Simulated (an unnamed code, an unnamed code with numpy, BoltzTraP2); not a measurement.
# SiPbN2 (invented, chalcopyrite type): band edges, effective masses and transport, part 3 of 4

Wanted: the gap, valleys, effective masses and constant-relaxation-time transport of SiPbN2 (invented, chalcopyrite type).

unnamed code; DFT LDA, scalar-relativistic, plane waves, PAW.

So far, gap on the ground-state mesh (eV): step 3 (rough relaxation) 0.287; step 4 (relaxation) 0.280; step 5 (tight relaxation) 0.285. The relaxed cell has a = 5.360, c = 7.322 Å (conventional setting).

### Step 8. Search between mesh points

The input, input.yaml:

```yaml
crystal:
  lattice:
    - [-2.680192372, 2.680192372, 3.6611532325]
    - [2.680192372, -2.680192372, 3.6611532325]
    - [2.680192372, 2.680192372, -3.6611532325]
  atoms:
    - { symbol: Pb, position: [0.0, 0.0, 0.0] }
    - { symbol: Pb, position: [0.75, 0.25, 0.5] }
    - { symbol: Si, position: [0.5, 0.5, 0.0] }
    - { symbol: Si, position: [0.25, 0.75, 0.5] }
    - { symbol: "N", position: [0.375, 0.7397510259, -0.1352489741] }
    - { symbol: "N", position: [0.875, 0.5102489741, 0.1352489741] }
    - { symbol: "N", position: [0.2602489741, 0.125, 0.6352489741] }
    - { symbol: "N", position: [0.4897510259, 0.625, 0.3647510259] }
kpoints:
  mp_grid: { grid: [10, 10, 10] }
hamiltonian:
  xc: lda
scf:
  occupations: { method: gaussian, width: 0.01 }
  n_extra_bands: 14
output:
  eigenvalues: true
  eigenstates:
    kpoints:
      - [0.295787719, -0.295787719, 0.295787719]
      - [0.288410811, -0.288410811, 0.303164626]
      - [0.303164626, -0.303164626, 0.303164626]
      - [0.305864603, -0.285710834, 0.285710834]
      - [0.295787719, -0.295787719, 0.306220242]
      - [0.285355196, -0.285355196, 0.295787719]
      - [0.297696891, -0.283446024, 0.293878547]
      - [0.283446024, -0.297696891, 0.308129414]
      [... 30 more points cut here ...]
checkpoint:
  read: start.run
  write: ck
  compress: false
  write_wavefunctions: false
  write_every: 100000
```

On the command line:

```
> dft run input.yaml --threads 4 --pin off --max-ram 9216MiB --backend cpu --events-out ev --progress --plain --runs-dir out
```

Numbers of over 12 decimals in the logs are rounded to 6 here.

What it wrote:

```text
[...]
Crystal: 8 atoms, lattice volume = 105.199 Å³
Basis set: ecut = 420 eV, 2053 PW (Γ)
Bands: 42, of which v1, the nominal top of the filled ones, is band 28 counted from 1 (27 counted from 0)
Symmetry: 8 space group operations
[...]
k-points: 102 of 1000 (time reversal used)
[...]
--- Band table (eV; the first three rows and the last of 102) ---
  k-point 0: bands = [... 24 lower, 8.8649, 8.8649, 9.1059, 10.0627, 11.2122, 14.0351, 14.0351, 16.1629, ... 10 higher]
  k-point 1: bands = [... 24 lower, 8.5820, 9.0214, 9.2191, 10.2832, 11.4108, 13.9596, 14.0113, 15.9206, ... 10 higher]
  k-point 2: bands = [... 24 lower, 8.3851, 8.8383, 10.0468, 10.5491, 11.8380, 13.9626, 14.0620, 15.5717, ... 10 higher]
  k-point 101: bands = [... 24 lower, 9.5466, 9.5466, 10.2821, 10.2821, 13.1037, 13.1037, 13.7189, 13.7189, ... 10 higher]
[key lines of the parts left out:]
SCF converged after 7 iterations
Free energy (F): -25920.987473 eV
Fermi energy:    11.069884 eV
```

It took 5.4 s on 4 threads of AMD EPYC 9R45, shared host; peak memory 0.68 GiB; 21 s of CPU time.

### Step 9. Curvature at the band edges

The curvature is taken from levels at small steps around each extremum, in 13 directions and at two step lengths.

input.yaml, the sections that differ from step 8:

```yaml
output:
  eigenvalues: true
  eigenstates:
    kpoints:
      - [0.0, 0.0, 0.0]
      - [-0.003412527, 0.003412527, 0.003412527]
      - [0.003412527, -0.003412527, 0.003412527]
      - [0.004661525, 0.004661525, -0.004661525]
      - [0.0, 0.0, 0.004826042]
      - [-0.004826042, 0.004826042, 0.0]
      - [0.000883175, 0.005709217, -0.000883175]
      - [-0.005709217, -0.000883175, 0.005709217]
      [... 151 more points cut here ...]
# crystal, kpoints, hamiltonian, scf, checkpoint: as in step 8
```

What it wrote:

```text
[...]
Crystal: 8 atoms, lattice volume = 105.199 Å³
Basis set: ecut = 420 eV, 2053 PW (Γ)
Bands: 42, of which v1, the nominal top of the filled ones, is band 28 counted from 1 (27 counted from 0)
Symmetry: 8 space group operations
[...]
k-points: 102 of 1000 (time reversal used)
[...]
SCF iter   7: F=-25920.987473 eV  HF=-25920.987473 eV  |F-HF|=0.00e0  |Δ(HF+E_count)|=    0.00e0  Δρ=1.07e-8  dr2=5.40e-14  ethr=1.00e-12  ⟨swp⟩=2.0  Hψ=11817  notcnv=0
SCF 1 converged in 7 iterations: F = -25920.987473 eV  dr2 = 5.40e-14
[...]
SCF converged after 7 iterations
Free energy (F): -25920.987473 eV
[...]
Internal energy: -25920.987473 eV  (E = F + TS)
E sigma→0 (E₀):  -25920.987473 eV
Fermi energy:    11.069884 eV
[...]
--- Band table (eV; the first three rows and the last of 102) ---
  k-point 0: bands = [... 24 lower, 8.8649, 8.8649, 9.1059, 10.0627, 11.2122, 14.0351, 14.0351, 16.1629, ... 10 higher]
  k-point 1: bands = [... 24 lower, 8.5820, 9.0214, 9.2191, 10.2832, 11.4108, 13.9596, 14.0113, 15.9206, ... 10 higher]
  k-point 2: bands = [... 24 lower, 8.3851, 8.8383, 10.0468, 10.5491, 11.8380, 13.9626, 14.0620, 15.5717, ... 10 higher]
  k-point 101: bands = [... 24 lower, 9.5466, 9.5466, 10.2821, 10.2821, 13.1037, 13.1037, 13.7189, 13.7189, ... 10 higher]
```

It took 9.1 s on 4 threads; peak memory 0.71 GiB; 35 s of CPU time.

Numbers from this step:

```yaml
gap: 0.2847 eV
least_direct_gap_at_the_extrema: 0.9458 eV
```

Principal masses from central differences at 0.008 and 0.03 1/Å; none where several bands meet, where no mass tensor could be fitted or where the gap at the point is too small for a parabola. Band extrema:

| band | point | k1 | k2 | k3 | valleys in the zone | degeneracy | E - E_VBM (eV) | direct gap there (eV) | m1 (m_e) | m2 (m_e) | m3 (m_e) | DOS mass of one valley (m_e) | conductivity mass (m_e) | non-parabolicity (1/eV) |
| --- | --- | --- | --- | --- | --- | --- | --- | --- | --- | --- | --- | --- | --- | --- |
| conduction | Γ | 0 | 0 | 0 | 1 | 1 | 0.2847 | 1.149 | 0.172 | 0.502 | 0.502 | 0.351 | 0.306 | - |
| valence | Γ-S_0 0.77 | 0.2959 | -0.2959 | 0.2959 | 4 | 1 | 0 | 0.9458 | 0.246 | 0.669 | 1.86 | 0.674 | 0.492 | - |
| valence | Γ-M 0.74 | 0.3687 | 0.3687 | -0.3687 | 2 | 1 | -0.2508 | 2.603 | 0.74 | 2.61 | 2.61 | 1.71 | 1.42 | - |

Cartesian directions of the cell. Directional masses, by row:

| band | point | branch from the edge | offset from the edge (eV) | m along 100 (m_e) | m along 010 (m_e) | m along 001 (m_e) | m along 110 (m_e) | m along 101 (m_e) | m along 011 (m_e) | m along 111 (m_e) |
| --- | --- | --- | --- | --- | --- | --- | --- | --- | --- | --- |
| conduction | Γ | 1 | 0 | 0.502 | 0.502 | 0.172 | 0.502 | 0.256 | 0.256 | 0.306 |
| valence | Γ-S_0 0.77 | 1 | 0 | 0.247 | 0.674 | 1.88 | 0.359 | 0.434 | 0.989 | 0.491 |
| valence | Γ-M 0.74 | 1 | 0 | 2.61 | 2.61 | 0.74 | 2.61 | 1.15 | 1.15 | 1.41 |

Band alignment, in eV, zero at the valence-band maximum:

|  | energy (eV) |
| --- | --- |
| conduction Γ | 0.28 |
| valence Γ-S_0 0.77 | 0.00 |
| valence Γ-M 0.74 | -0.25 |

The refined gap is 0.285 eV, within a few meV of the value on the ground-state mesh. Spin–orbit coupling is left out, and with these heavy atoms it can move the edges and change the masses.

### Step 10. Boltzmann transport at constant relaxation time

The bands are interpolated by star functions and summed on a fine mesh. With rigid bands and one relaxation time τ, the Seebeck coefficient is free of τ and the conductivities scale with it.

This step: DFT LDA, scalar-relativistic, plane waves, PAW (unnamed code with numpy post-processing).

Numbers from this step:

```
hole density-of-states mass at 300 K     : 1.85 m_e, all valleys
electron density-of-states mass at 300 K : 0.355 m_e, all valleys; rough where light
gap used                                 : 0.2847 eV
```

Rigid bands, constant relaxation time; rows that the mesh does not resolve are left out; y agrees with x. Transport, by row, the first 40 of 48 rows:

| T (K) | doping (cm^-3, + holes) | mu - E_VBM (eV) | S x (uV/K) | S z (uV/K) | sigma/tau x (1/(Ω m s)) | sigma/tau z (1/(Ω m s)) | kappa_e/tau x (W/(m K s)) | kappa_e/tau z (W/(m K s)) | S² sigma/tau x (W/(m K² s)) | S² sigma/tau z (W/(m K² s)) | R_H, B along z (cm³/C) | Lorenz number (1e-8 V²/K²) | conductivity mass (m_e) | minority/majority carriers | mean S with tau ~ 1/DOS (uV/K) |
| --- | --- | --- | --- | --- | --- | --- | --- | --- | --- | --- | --- | --- | --- | --- | --- |
| 300 | -1.00e21 | 0.9633 | -30.2 | -31.7 | 2.54e19 | 1.11e20 | 1.93e14 | 8.19e14 | 2.32e10 | 1.12e11 | -0.00618 | 2.48 | 0.522 | 4.10e-18 | 15.6 |
| 300 | -3.00e20 | 0.69 | -22.6 | -28.6 | 1.20e19 | 4.04e19 | 8.57e13 | 2.94e14 | 6.13e9 | 3.31e10 | -0.0208 | 2.41 | 0.394 | 5.40e-13 | -8.7 |
| 300 | -1.00e20 | 0.4919 | -49 | -51.8 | 4.88e18 | 1.46e19 | 3.37e13 | 1.02e14 | 1.17e10 | 3.91e10 | -0.0623 | 2.33 | 0.347 | 3.40e-9 | -28.2 |
| 300 | -3.00e19 | 0.3754 | -103 | -102.8 | 1.56e18 | 4.61e18 | 9.97e12 | 2.97e13 | 1.66e10 | 4.87e10 | -0.208 | 2.14 | 0.328 | 1.00e-6 | -71 |
| 300 | -1.00e19 | 0.3173 | -175.1 | -174.1 | 5.32e17 | 1.58e18 | 3.16e12 | 9.36e12 | 1.63e10 | 4.78e10 | -0.624 | 1.98 | 0.32 | 2.90e-5 | -134.3 |
| 300 | -3.00e18 | 0.2749 | -268.3 | -267.8 | 1.61e17 | 4.79e17 | 9.77e11 | 2.73e12 | 1.16e10 | 3.44e10 | -2.07 | 1.95 | 0.317 | 5.10e-4 | -223.1 |
| 300 | -1.00e18 | 0.2433 | -351.2 | -358.5 | 5.44e16 | 1.61e17 | 5.14e11 | 9.35e11 | 6.71e9 | 2.07e10 | -6.08 | 2.42 | 0.315 | 0.0051 | -312.2 |
| 300 | -1.00e17 | 0.1908 | -154.8 | -499.8 | 1.03e16 | 2.28e16 | 1.22e12 | 3.85e11 | 2.46e8 | 5.70e9 | -14.4 | 21.7 | - | 0.28 | -463.6 |
| 300 | 1.00e17 | 0.158 | 499 | -351.4 | 1.20e16 | 8.01e15 | 1.07e12 | 7.84e11 | 2.99e9 | 9.90e8 | 19.5 | 30.4 | - | 0.28 | -404.8 |
| 300 | 1.00e18 | 0.1069 | 567.4 | 466.5 | 7.16e16 | 1.29e16 | 5.78e11 | 5.21e11 | 2.30e10 | 2.81e9 | 4.94 | 3.58 | 0.544 | 0.0054 | 384 |
| 300 | 3.00e18 | 0.0783 | 478.5 | 454.2 | 2.13e17 | 3.62e16 | 1.28e12 | 3.36e11 | 4.87e10 | 7.47e9 | 1.67 | 2.09 | 0.549 | 6.00e-4 | 404.4 |
| 300 | 1.00e19 | 0.0462 | 376.5 | 361.4 | 7.07e17 | 1.19e17 | 4.10e12 | 6.25e11 | 1.00e11 | 1.56e10 | 0.503 | 1.92 | 0.551 | 5.20e-5 | 316.6 |
| 300 | 3.00e19 | 0.0151 | 284.9 | 269.9 | 2.11e18 | 3.53e17 | 1.23e13 | 1.75e12 | 1.71e11 | 2.57e10 | 0.168 | 1.93 | 0.555 | 5.20e-6 | 227.1 |
| 300 | 1.00e20 | -0.025 | 191.3 | 174.4 | 6.90e18 | 1.12e18 | 4.18e13 | 5.79e12 | 2.52e11 | 3.41e10 | 0.0506 | 2 | 0.567 | 3.30e-7 | 135.6 |
| 300 | 3.00e20 | -0.0759 | 120.4 | 99.4 | 1.98e19 | 2.94e18 | 1.26e14 | 1.65e13 | 2.86e11 | 2.91e10 | 0.017 | 2.12 | 0.598 | 1.60e-8 | 68.2 |
| 300 | 1.00e21 | -0.1635 | 64.3 | 43.9 | 5.82e19 | 6.53e18 | 3.79e14 | 4.75e13 | 2.41e11 | 1.26e10 | 0.00506 | 2.18 | 0.688 | 1.60e-10 | 25.4 |
| 600 | -1.00e21 | 0.9478 | -55.4 | -55 | 2.55e19 | 1.09e20 | 4.20e14 | 1.60e15 | 7.84e10 | 3.29e11 | -0.00607 | 2.54 | 0.53 | 2.30e-9 | 29.2 |
| 600 | -3.00e20 | 0.68 | -46.9 | -59.6 | 1.16e19 | 3.99e19 | 1.64e14 | 5.91e14 | 2.56e10 | 1.42e11 | -0.0211 | 2.42 | 0.401 | 1.30e-6 | -15.1 |
| 600 | -1.00e20 | 0.4801 | -92.6 | -99.6 | 4.71e18 | 1.44e19 | 5.97e13 | 1.91e14 | 4.04e10 | 1.43e11 | -0.0627 | 2.18 | 0.355 | 1.90e-4 | -58.6 |
| 600 | -3.00e19 | 0.3519 | -161.4 | -173.1 | 1.54e18 | 4.53e18 | 2.55e13 | 5.61e13 | 4.00e10 | 1.36e11 | -0.201 | 2.35 | 0.336 | 0.0076 | -127.6 |
| 600 | -1.00e19 | 0.2787 | -161.6 | -246.6 | 6.18e17 | 1.67e18 | 3.41e13 | 2.36e13 | 1.62e10 | 1.02e11 | -0.421 | 5.26 | - | 0.086 | -199.7 |
| 600 | -3.00e18 | 0.2342 | -0.2 | -289.8 | 4.06e17 | 8.19e17 | 5.01e13 | 1.88e13 | 13000 | 6.88e10 | -0.258 | 12.2 | - | 0.43 | -248.5 |
| 600 | -1.00e18 | 0.2189 | 99.4 | -296.6 | 3.90e17 | 6.38e17 | 5.28e13 | 1.96e13 | 3.86e9 | 5.61e10 | -0.0479 | 14.7 | - | 0.75 | -261.2 |
| 600 | -1.00e17 | 0.2119 | 147.4 | -296.7 | 3.93e17 | 5.70e17 | 5.29e13 | 2.04e13 | 8.53e9 | 5.02e10 | 0.0579 | 15.5 | - | 0.97 | -265.2 |
| 600 | 1.00e17 | 0.2103 | 157.9 | -296.4 | 3.94e17 | 5.56e17 | 5.28e13 | 2.06e13 | 9.82e9 | 4.88e10 | 0.0808 | 15.6 | - | 0.97 | -265.8 |
| 600 | 1.00e18 | 0.2035 | 203.6 | -293.2 | 4.04e17 | 4.99e17 | 5.20e13 | 2.17e13 | 1.68e10 | 4.29e10 | 0.177 | 16 | - | 0.75 | -267.8 |
| 600 | 3.00e18 | 0.1889 | 287.9 | -274.8 | 4.48e17 | 4.03e17 | 4.82e13 | 2.46e13 | 3.71e10 | 3.04e10 | 0.33 | 15.5 | - | 0.44 | -264.6 |
| 600 | 1.00e19 | 0.1503 | 396.5 | -117.2 | 7.44e17 | 2.72e17 | 3.43e13 | 3.30e13 | 1.17e11 | 3.74e9 | 0.361 | 9.63 | - | 0.1 | -174.5 |
| 600 | 3.00e19 | 0.0969 | 371.9 | 194.8 | 1.89e18 | 3.31e17 | 3.01e13 | 2.79e13 | 2.61e11 | 1.26e10 | 0.165 | 3.58 | 0.626 | 0.013 | 102.7 |
| 600 | 1.00e20 | 0.0302 | 282 | 247.2 | 6.06e18 | 8.72e17 | 6.70e13 | 1.83e13 | 4.82e11 | 5.33e10 | 0.0516 | 1.95 | 0.652 | 0.0011 | 188.3 |
| 600 | 3.00e20 | -0.04 | 197.2 | 180.8 | 1.74e19 | 2.34e18 | 1.88e14 | 3.16e13 | 6.77e11 | 7.66e10 | 0.0173 | 1.82 | 0.682 | 9.70e-5 | 127.2 |
| 600 | 1.00e21 | -0.14 | 116 | 119.4 | 5.09e19 | 6.16e18 | 5.68e14 | 9.42e13 | 6.84e11 | 8.79e10 | 0.00517 | 1.9 | 0.784 | 4.20e-6 | 52.6 |
| 900 | -1.00e21 | 0.9243 | -80.3 | -75.6 | 2.57e19 | 1.05e20 | 6.66e14 | 2.26e15 | 1.66e11 | 5.98e11 | -0.00598 | 2.56 | 0.542 | 3.00e-6 | 26.1 |
| 900 | -3.00e20 | 0.6583 | -77.7 | -93.8 | 1.11e19 | 3.89e19 | 2.52e14 | 8.86e14 | 6.71e10 | 3.42e11 | -0.0214 | 2.53 | 0.415 | 3.10e-4 | -24.3 |
| 900 | -1.00e20 | 0.4593 | -119 | -141.7 | 4.57e18 | 1.42e19 | 1.23e14 | 2.94e14 | 6.47e10 | 2.85e11 | -0.0603 | 2.57 | 0.367 | 0.012 | -84.5 |
| 900 | -3.00e19 | 0.3309 | -80.1 | -205.3 | 2.04e18 | 5.31e18 | 1.82e14 | 1.25e14 | 1.31e10 | 2.24e11 | -0.102 | 5.78 | - | 0.17 | -150.8 |
| 900 | -1.00e19 | 0.2806 | 37.6 | -230.6 | 1.67e18 | 3.31e18 | 2.30e14 | 1.05e14 | 2.36e9 | 1.76e11 | -0.0551 | 9.43 | - | 0.55 | -181.3 |
| 900 | -3.00e18 | 0.2625 | 97.5 | -236.1 | 1.65e18 | 2.78e18 | 2.39e14 | 1.05e14 | 1.57e10 | 1.55e11 | -0.0209 | 10.6 | - | 0.84 | -191 |
| 900 | -1.00e18 | 0.2574 | 115 | -237 | 1.66e18 | 2.64e18 | 2.39e14 | 1.06e14 | 2.19e10 | 1.48e11 | -0.0106 | 10.9 | - | 0.94 | -193.4 |
| 900 | -1.00e17 | 0.2552 | 122.8 | -237.3 | 1.66e18 | 2.58e18 | 2.40e14 | 1.06e14 | 2.50e10 | 1.46e11 | -0.00602 | 11 | - | 0.99 | -194.4 |

Mean of the diagonal. Table of Seebeck coefficient by p-type doping:

| p-type doping (cm^-3) | 300 K (μV/K) | 600 K (μV/K) | 900 K (μV/K) |
| --- | --- | --- | --- |
| 1.0e17 | 216 | 6.5 | 3.9 |
| 1.0e18 | 534 | 38 | 9 |
| 3.0e18 | 470 | 100 | 20.2 |
| 1.0e19 | 371 | 225 | 57.2 |
| 3.0e19 | 280 | 313 | 132 |
| 1.0e20 | 186 | 270 | 227 |
| 3.0e20 | 113 | 192 | 233 |
| 1.0e21 | 57.5 | 117 | 165 |

The density of states has structure finer than the step of the table below, so its rows give means over 0.1 eV, whole bins alone (the curve runs from -1.5 to 1.78 eV). Peaks (eV: height): -0.82: 4.59, -0.42: 6.18, 1.54: 2.33.

The density of states by energy, zero at the valence-band maximum; means over each step:

energy (eV), density of states (states/eV/cell) and a bar:
```
     -1.4       2.70 ###############
     -1.3       2.41 ##############
     -1.2       2.30 #############
     -1.1       2.91 #################
     -1.0       3.08 #################
     -0.9       3.85 ######################
     -0.8       4.33 #########################
     -0.7       3.79 #####################
     -0.6       3.51 ####################
     -0.5       3.77 #####################
     -0.4       5.29 ##############################
     -0.3       2.78 ################
     -0.2       1.34 ########
     -0.1       0.70 ####
      0.0       0.13 #
      0.1       0.00 
      0.2       0.00 
      0.3       0.02 
      0.4       0.05 
      0.5       0.08 
      0.6       0.11 #
      0.7       0.14 #
      0.8       0.18 #
      0.9       0.36 ##
      1.0       0.70 ####
      1.1       0.85 #####
      1.2       1.04 ######
      1.3       1.27 #######
      1.4       1.60 #########
      1.5       2.14 ############
      1.6       2.16 ############
      1.7       1.94 ###########
```

The hot, lightly doped rows show conduction by both carriers. Its onset is set by the gap, which a semilocal level does not get right.

Settings: bands on 14×14×14 points, 1507 star functions (5 a point), sums on 81×81×96; no shift of the gap.

The thermal density-of-states mass of electrons, 0.35 mₑ, agrees with 0.35 mₑ from the curvature and the valley count.

[end of part 3 of 4]

[Launcher and loader lines and one remark on files are left out of these logs.]

[Logs are printed without paths, hosts, clocks, repeated set-up lines and the standing remarks that a program may print on its own settings, such as how far it seeks lower states.]

[Hosts, paths, dates, database ids (printed as entryN), source tags and the programs' standing remarks are cut or masked in the printed files.]
